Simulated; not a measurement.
## SnSe2 monolayer (2H), mode at Γ of 85.3i cm⁻¹, pattern of space group no. 8: energy from the parent against largest atomic shift, fitted and tested on a withheld row

System: SnSe2 monolayer (2H), mode at Γ of 85.3i cm⁻¹, pattern of space group no. 8, 1 Sn and 2 Se in the cell. Cell as run: a = 3.794, b = 3.794, c = 30.460 Å, angles 90.0, 90.0, 120.0°, 3 atoms. From the study “SnSe2 monolayer (2H): following an unstable mode”.

Method: DFT PBE, scalar-relativistic, plane waves, PAW; PAW set soft_1. Settings shared by all rows: cutoff 420 eV. Each path keeps the symmetry of its pattern, so a lower phase may lie along a pattern not tried. In a sheet or slab the interpolated bending branch near Γ is rough, since the rotational sum rule isn't imposed. Spin-orbit coupling is left out, which can matter for the heavy elements here. A phonon run warned that its eigensolver left some bands unconverged in a pass. The starting cell was built on a prototype and not taken from a measurement.

Computed values, one withheld:

| largest atomic shift (Å) | energy from the parent (meV/atom) |
| --- | --- |
| 0 | 0.00 |
| 0.04 | -1.14 |
| 0.08 | -4.44 |
| 0.14 | -12.44 |
| 0.22 | ? |
| 0.32 | -35.34 |
| 0.45 | -26.07 |
| 0.6 | 32.29 |

**Question.** Fit the rows given and predict the energy from the parent at largest atomic shift = 0.22 Å.

**Law.** Measured from the parent, where it is zero, the energy is expanded in even powers of the amplitude, as for a mode whose two signs are alike. In symbols, E = c2 u² + c4 u⁴ + c6 u⁶, with energy from the parent in meV/atom.

**Fit.** Least squares on 6 rows gives c2 = -646.022, c4 = 3222.82 and c6 = -3275.96.

| largest atomic shift (Å) | computed | fit | computed − fit |
| --- | --- | --- | --- |
| 0.04 | -1.14 | -1.025 | -0.115 |
| 0.08 | -4.44 | -4.003 | -0.437 |
| 0.14 | -12.44 | -11.449 | -0.991 |
| 0.32 | -35.34 | -35.876 | 0.536 |
| 0.45 | -26.07 | -25.866 | -0.204 |
| 0.6 | 32.29 | 32.266 | 0.024 |

The quadratic term is negative, so the parent is unstable along this mode; the fit's minimum lies at u = 0.351 Å, 36.8 meV/atom down.

**Prediction.** At largest atomic shift = 0.22 Å the law predicts -24.089 meV/atom. The computed value is -24.99 meV/atom, 0.901 below the prediction (3.7 % of it). The row lies between fitted rows, so this is an interpolation. The miss is 1.8 times the rms residual of the fit, 0.503.

Wall times in the study that this comes from, which may hold more runs than are used here (PBE, SnSe2, 3 atoms, cutoff 420 eV), all on 4 threads of Arm Neoverse V1, shared host:

| run | k-mesh | q-mesh | runs | wall time |
| --- | --- | --- | --- | --- |
| SCF | 6×6×1 | – | 1 | 2.8 s |
| cell relaxation | 6×6×1 | – | 1 | 15 s |
| cell relaxation | 12×12×1 | – | 2 | 28 to 33 s each |
| SCF | 12×12×1 | – | 10 | 5.9 to 40 s each |
| DFPT phonons | 12×12×1 | – | 1 | 1.7 min |
| DFPT phonons | 12×12×1 | 3×3×1 | 1 | 7.5 min |

[Hosts, paths, dates, database ids (printed as entryN), source tags and the programs' standing remarks are cut or masked in the printed files.]
